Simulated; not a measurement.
## As2PtS2 (heterobilayer): the gap up the ladder of methods

What gap does each level of theory give for As2PtS2 (heterobilayer), and in what time?

Calculated with an electronic-structure code; density functionals, hybrids and G0W0, plane waves, PAW.

Most raw output is cut from this account.

In doubt: masses and optical values from hybrid runs of this build are listed as unsure, which bears on the screening that GW takes from such a start.

**1. The starting structure**

The cell holds 5 atoms: 1 Pt, 2 S and 2 As. Its edges and angles: a = 3.601 Å, b = 3.601 Å, c = 35.100 Å, α = 90.0°, β = 90.0°, γ = 120.0°. Regions: layer 1 (PtS2), 3 atoms (1 Pt and 2 S); layer 2 (As-hc), 2 atoms (2 As). Vacuum lies along c.

The structure was relaxed with PBE-D3(BJ). In the band run's own cell and settings the largest force is 0.13 eV/Å. The runs that relaxed it are not among those shown. Spin-orbit coupling is left out unless a step names it. The Coulomb interaction is cut off across the vacuum.

The logs state that the PAW files were generated under PBE.

**2. PBE on the 6×6×1 mesh**

Levels along a band path and on the mesh show where this functional puts the band edges.

This step: DFT, PBE, plane waves, PAW; PAW set soft_1.

File input.yaml:

```yaml
crystal:
  lattice:
    - [3.6008887354, 0.0, 0.0]
    - [-1.8004443677, 3.1184611211, 0.0]
    - [0.0, 0.0, 35.1]
  atoms:
    - { symbol: Pt, position: [0.0, 0.0, 0.4502861351] }
    - { symbol: S, position: [0.3333333333, 0.6666666667, 0.4844125448] }
    - { symbol: S, position: [0.6666666667, 0.3333333333, 0.4152999303] }
    - { symbol: As, position: [0.0, 0.0, 0.5847000697] }
    - { symbol: As, position: [0.6666666667, 0.3333333333, 0.545929321] }
  periodic: [true, true, false]
kpoints:
  mp_grid: { grid: [6, 6, 1] }
  band_path:
    path:
      - [0, 0, 0]
      - [0.5, 0, 0]
      - [0.3333333333333, 0.3333333333333, 0]
      - [0, 0, 0]
    npoints: 10
hamiltonian:
  xc: pbe
  pseudopotentials: { kind: paw, paw: { folder: soft_1 } }
scf:
  occupations: { method: fermi_dirac, width: 0.02 }
  n_extra_bands: 5
output:
  eigenvalues: true
  forces: true
  stress: true
  write_density: true
  write_potential: true
  elf: true
  volumetric_format: npy
```

Launch:

```bash
$ dft run input.yaml --threads 4 --pin off --max-ram 17510MiB --backend cpu --events-out ev --progress --plain --runs-dir out
```

The job ended after 8.9 s (4 threads of Arm Neoverse V1, shared host; peak memory 0.8 GiB; 34 s of CPU time).

Numbers from this step:

* filled bands: 30
* gap: 0.3449 eV
* valence top at: k = (0.033, 0.033, 0.000)
* conduction bottom at: k = (0.300, 0.000, 0.000)
* least direct gap: 0.9843 eV
* cell height: 35.10 Å
* thickness between outer atoms: 5.946 Å
* ionisation potential (top face): 4.476 eV
* electron affinity (top face): 4.131 eV

Over mesh and path the gap is 0.345 eV, from k = (0.033, 0.033, 0.000) to k = (0.300, 0.000, 0.000). The least direct gap found is 0.984 eV, at k = (0.100, 0.100, 0.000). The program's warnings for this run: xc potential rough in thin density.

**3. PBE+SOC on the 6×6×1 mesh**

This run has two-component orbitals with spin-orbit coupling.

This step: DFT, PBE with spin-orbit coupling, plane waves, PAW; PAW set soft_1.

input.yaml: that of step 2 with these lines changed.

```diff
@@ -16,13 +16,18 @@
     path:
-      - [0, 0, 0]
-      - [0.5, 0, 0]
-      - [0.3333333333333, 0.3333333333333, 0]
-      - [0, 0, 0]
-    npoints: 10
+      - [0.0, 0.0, 0.0]
+      - [0.5, 0.0, 0.0]
+      - [0.3333333333, 0.3333333333, 0.0]
+      - [0.0333333333, 0.0333333333, 0.0]
+      - [0.3, 0.0, 0.0]
+      - [0.1, 0.1, 0.0]
+    npoints: 1
 hamiltonian:
   xc: pbe
-  pseudopotentials: { kind: paw, paw: { folder: soft_1 } }
+  pseudopotentials: { kind: paw_fr, paw: { folder: soft_1 } }
 scf:
   occupations: { method: fermi_dirac, width: 0.02 }
-  n_extra_bands: 5
+  n_extra_bands: 10
+magnetization:
+  noncollinear: true
+  spin_orbit: true
 output:
@@ -31,5 +36 @@
   stress: true
-  write_density: true
-  write_potential: true
-  elf: true
-  volumetric_format: npy
```

It took 34 s on 4 threads; peak memory 2.2 GiB; 2.2 min of CPU time.

This step gave:

```yaml
gap: 0.3117 eV
valence_top_at: k = (0.033, 0.033, 0.000)
conduction_bottom_at: k = (0.300, 0.000, 0.000)
least_direct_gap: 0.8377 eV
cell_height: 35.10 Å
thickness_between_outer_atoms: 5.946 Å
ionisation_potential_top_face: 4.440 eV
electron_affinity_top_face: 4.129 eV
```

Over mesh and listed points the gap is 0.312 eV, from k = (0.033, 0.033, 0.000) to k = (0.300, 0.000, 0.000). The least direct gap found is 0.838 eV, at k = (0.100, 0.100, 0.000). PBE+SOC against PBE: 0.312 − 0.345 = −0.033 eV, with the same mesh, set of files (read in its fully relativistic form for the spin-orbit run) and cutoff, and both edges at the same k points. The spin-orbit run sees mesh and listed points alone, so its gap is an upper bound: the coupling can move an edge off these points, the more so as this crystal has no centre of inversion, and the change over the zone, its sign included where it is small, is not known.

**4. HSE06 on the 6×6×1 mesh**

HSE06 mixes in a quarter of exact exchange at short range.

This step: DFT, HSE06, plane waves, PAW; PAW set soft_1.

input.yaml: that of step 3 with these lines changed.

```diff
@@ -24,13 +24,8 @@
 hamiltonian:
-  xc: pbe
-  pseudopotentials: { kind: paw_fr, paw: { folder: soft_1 } }
+  xc: hse06
+  pseudopotentials: { kind: paw, paw: { folder: soft_1 } }
 scf:
-  occupations: { method: fermi_dirac, width: 0.02 }
-  n_extra_bands: 10
-magnetization:
-  noncollinear: true
-  spin_orbit: true
+  occupations: { method: fixed }
+  n_extra_bands: 5
 output:
   eigenvalues: true
-  forces: true
-  stress: true
```

It took 2.8 min on 4 threads; peak memory 6.2 GiB; 11 min of CPU time.

This step gave:

| Quantity | Value |
| --- | --- |
| gap | 0.7155 eV |
| valence top at | k = (0.033, 0.033, 0.000) |
| conduction bottom at | k = (0.300, 0.000, 0.000) |
| least direct gap | 1.414 eV |
| ionisation potential (top face) | 4.753 eV |
| electron affinity (top face) | 4.037 eV |
| exact-exchange fraction | 0.25 |

Over mesh and listed points the gap is 0.716 eV, from k = (0.033, 0.033, 0.000) to k = (0.300, 0.000, 0.000). The least direct gap found is 1.414 eV, at k = (0.100, 0.100, 0.000). On the 6×6×1 mesh alone the same run gives 0.881 eV, so that mesh misses an edge of HSE06: 0.881 − 0.716 = +0.165 eV. HSE06 against PBE: 0.716 − 0.345 = +0.371 eV, with the same mesh, files and cutoff, and both edges at the same k points. The program's warnings for this run: metallic iterate.

**5. G0W0@PBE, 6×6×1 mesh, 581 empty bands, screening to 75 eV, PAW set soft_1 files**

G0W0 replaces the xc potential by a self-energy built once from the orbitals of the start. Levels are corrected in the window of bands that the input names, at points of the mesh.

This step: G0W0 on PBE, plane waves, PAW; PAW set soft_1.

input.yaml: that of step 4 with these lines changed.

```diff
@@ -14,13 +14,4 @@
   mp_grid: { grid: [6, 6, 1] }
-  band_path:
-    path:
-      - [0.0, 0.0, 0.0]
-      - [0.5, 0.0, 0.0]
-      - [0.3333333333, 0.3333333333, 0.0]
-      - [0.0333333333, 0.0333333333, 0.0]
-      - [0.3, 0.0, 0.0]
-      - [0.1, 0.1, 0.0]
-    npoints: 1
 hamiltonian:
-  xc: hse06
+  xc: pbe
   pseudopotentials: { kind: paw, paw: { folder: soft_1 } }
@@ -28,4 +19,8 @@
   occupations: { method: fixed }
-  n_extra_bands: 5
-output:
-  eigenvalues: true
+  convergence: { dr2_threshold: 1.0e-10 }
+gw:
+  n_empty_bands: 581
+  ecut_chi: 75.0
+  qp_bands: [v2, c2]
+  qp_kpoints: band_edges
+  screening: { model: contour_deformation }
```

Elapsed: 12 min, on 4 threads; peak memory 7.2 GiB.

This step gave:

| Property | Result |
| --- | --- |
| bands summed | 611 |
| plane waves in the screening matrix | 631 |
| G0W0 gap over the corrected points | 1.167 eV |
| k of the valence top | 0, 0, 0 |
| k of the conduction bottom | 0, 0.3333, 0 |
| starting gap on the mesh | 0.5506 eV |
| Z at the valence top | 0.7282 |
| Z at the conduction bottom | 0.7185 |
| least direct G0W0 gap over the corrected points | 1.905 eV |

Over 6 of 7 irreducible mesh points the G0W0 gap is 1.167 eV, from k = Γ to k = (0.000, 0.333, 0.000). The PBE gap of this run on the mesh is 0.551 eV. The two states that bound the G0W0 gap lie that far apart at the start, so the correction of the gap is 1.167 − 0.551 = +0.616 eV. The program's warnings for this run: metallic iterate.

**6. G0W0@HSE06, 6×6×1 mesh, 270 empty bands, screening to 45 eV, PAW set soft_1 files**

This step: G0W0 on HSE06, plane waves, PAW; PAW set soft_1.

input.yaml: that of step 5 with these lines changed.

```diff
@@ -15,3 +15,3 @@
 hamiltonian:
-  xc: pbe
+  xc: hse06
   pseudopotentials: { kind: paw, paw: { folder: soft_1 } }
@@ -19,6 +19,5 @@
   occupations: { method: fixed }
-  convergence: { dr2_threshold: 1.0e-10 }
 gw:
-  n_empty_bands: 581
-  ecut_chi: 75.0
+  n_empty_bands: 270
+  ecut_chi: 45
   qp_bands: [v2, c2]
```

It took 8.1 min on 4 threads; peak memory 11 GiB; 30 min of CPU time.

This step gave:

```
bands summed                                    : 300
plane waves in the screening matrix             : 225
G0W0 gap over the corrected points              : 1.374 eV
k of the valence top                            : 0, 0, 0
k of the conduction bottom                      : 0, 0.3333, 0
starting gap on the mesh                        : 0.8806 eV
Z at the valence top                            : 0.7666
Z at the conduction bottom                      : 0.7586
least direct G0W0 gap over the corrected points : 2.196 eV
```

Over 6 of 7 irreducible mesh points the G0W0 gap is 1.374 eV, from k = Γ to k = (0.000, 0.333, 0.000). The HSE06 gap of this run on the mesh is 0.881 eV. The two states that bound the G0W0 gap lie that far apart at the start, so the correction of the gap is 1.374 − 0.881 = +0.493 eV. G0W0@HSE06 against G0W0@PBE with 611 bands: 1.374 − 1.167 = +0.207 eV. The runs also differ in empty bands (581 and 270) and screening cutoff (eV) (75.0 and 45), so how much of this comes from the start alone is not known. The program's warnings for this run: metallic iterate.

**7. Gap and time by level**

Each gap is the least one over the points named; times are wall times on shared hosts, not benchmarks. A G0W0 time includes the run's own self-consistent start. Runs with listed points see these and the mesh alone, so an edge that moves elsewhere is missed. Rows marked * are further runs, not shown as steps, whose inputs differ from the G0W0 step on the same start in the columns given; solver thresholds can differ too.

```tsv
level	mesh	files, cutoff	bands summed, screening	points	gap (eV)	valence top	conduction bottom	least direct gap (eV)	time
PBE	6×6×1	soft_1 PAW, 420 eV	-	mesh and path	0.345	(0.033, 0.033, 0.000)	(0.300, 0.000, 0.000)	0.984	8.9 s
PBE+SOC	6×6×1	soft_1 PAW, 420 eV	-	mesh and listed points	0.312	(0.033, 0.033, 0.000)	(0.300, 0.000, 0.000)	0.838	34 s
HSE06	6×6×1	soft_1 PAW, 420 eV	-	mesh and listed points	0.716	(0.033, 0.033, 0.000)	(0.300, 0.000, 0.000)	1.414	2.8 min
G0W0@PBE*	6×6×1	soft_1 PAW, 420 eV	264, 41 eV	6 of 7 irreducible mesh points	1.127	Γ	(0.000, 0.333, 0.000)	1.886	1.9 min
G0W0@PBE	6×6×1	soft_1 PAW, 420 eV	611, 75 eV	6 of 7 irreducible mesh points	1.167	Γ	(0.000, 0.333, 0.000)	1.905	12 min
G0W0@HSE06	6×6×1	soft_1 PAW, 420 eV	300, 45 eV	6 of 7 irreducible mesh points	1.374	Γ	(0.000, 0.333, 0.000)	2.196	8.1 min
```

**8. Outcome**

- PBE, over mesh and path: 0.345 eV
- PBE+SOC, over mesh and listed points: 0.312 eV
- HSE06, over mesh and listed points: 0.716 eV
- G0W0@PBE (611 bands, 6×6×1), over 6 of 7 irreducible mesh points: 1.167 eV
- G0W0@HSE06, over 6 of 7 irreducible mesh points: 1.374 eV
- known limits: finite bands, screening cutoff and k mesh; no spin-orbit coupling in G0W0; no spin polarisation

The rows run from 0.312 eV (PBE+SOC) to 1.374 eV (G0W0@HSE06). They differ in bands and screening cutoff of G0W0 and the points over which the gap was sought as well as in level, so only pairs that share these are like for like. PBE+SOC against PBE: 0.312 − 0.345 = −0.033 eV, with the same mesh, set of files (read in its fully relativistic form for the spin-orbit run) and cutoff, and both edges at the same k points. The spin-orbit run sees mesh and listed points alone, so its gap is an upper bound: the coupling can move an edge off these points, the more so as this crystal has no centre of inversion, and the change over the zone, its sign included where it is small, is not known. HSE06 against PBE: 0.716 − 0.345 = +0.371 eV, with the same mesh, files and cutoff, and both edges at the same k points. G0W0@PBE (611 bands, 6×6×1) moves the gap of its own start on the mesh by 1.167 − 0.551 = +0.616 eV, between the same two levels. Over mesh and path, PBE puts the valence top at k = (0.033, 0.033, 0.000) and conduction bottom at k = (0.300, 0.000, 0.000), where no G0W0 correction was computed. The G0W0 gap over the whole zone is therefore not known from this run; at its settings it can only be equal to or under the 1.167 eV found, and no correction is carried over from another point. For the start itself the gap is 0.345 eV over mesh and path and 0.551 eV on the mesh of the G0W0 run. G0W0@HSE06 moves the gap of its own start on the mesh by 1.374 − 0.881 = +0.493 eV, between the same two levels. Over mesh and listed points, HSE06 puts the valence top at k = (0.033, 0.033, 0.000) and conduction bottom at k = (0.300, 0.000, 0.000), where no G0W0 correction was computed. The G0W0 gap over the whole zone is therefore not known from this run; at its settings it can only be equal to or under the 1.374 eV found, and no correction is carried over from another point. For the start itself the gap is 0.716 eV over mesh and listed points and 0.881 eV on the mesh of the G0W0 run. What spin-orbit coupling does to the G0W0 levels was not computed, so no sum with the G0W0 gap is formed. For G0W0@PBE: from 264 bands and 41 eV to 611 bands and 75 eV the gap moves by 1.167 − 1.127 = +0.040 eV; bands and screening cutoff rise together, so their parts are not told apart. Two runs can't test a law of convergence, so the limit is not known. The other G0W0 rows are shown at one basis each (300 bands), so their distance from the limit is not known here. For G0W0@PBE (611 bands, 6×6×1): the program's warnings for this run: metallic iterate. For G0W0@HSE06: the program's warnings for this run: metallic iterate. For the further run with 264 bands on the 6×6×1 mesh, the program warns: metallic iterate. The G0W0 runs are scalar-relativistic. The runs have no spin polarisation, and the cell holds Pt; whether a magnetic state lies lower is not shown here. Where d states form a band edge, one-shot GW is known to depend on its start; the orbital character of the edges was not analysed here. No pair of G0W0 runs that differ in the mesh alone is shown (6×6×1 is a supercell whose nearest images lie 22 Å apart), so the error from the mesh is not known here. G0W0 is shown with one set of atomic data (soft_1 PAW), so the error from the files is not known here.

[Paths, hosts, dates, memory and timing lines, banners, echoed tables and standing remarks are left out of the program output.]

[Logs are printed without paths, hosts, clocks, repeated set-up lines and the standing remarks that a program may print on its own settings, such as how far it seeks lower states.]

[Runs of the session that timed out or met a known fault of the program may be left out.]

[Cells called generated may have been cut or substituted from an entry of the Crystallography Open Database or the Materials Project.]

[Hosts, paths, dates, database ids (printed as entryN), source tags and the programs' standing remarks are cut or masked in the printed files.]
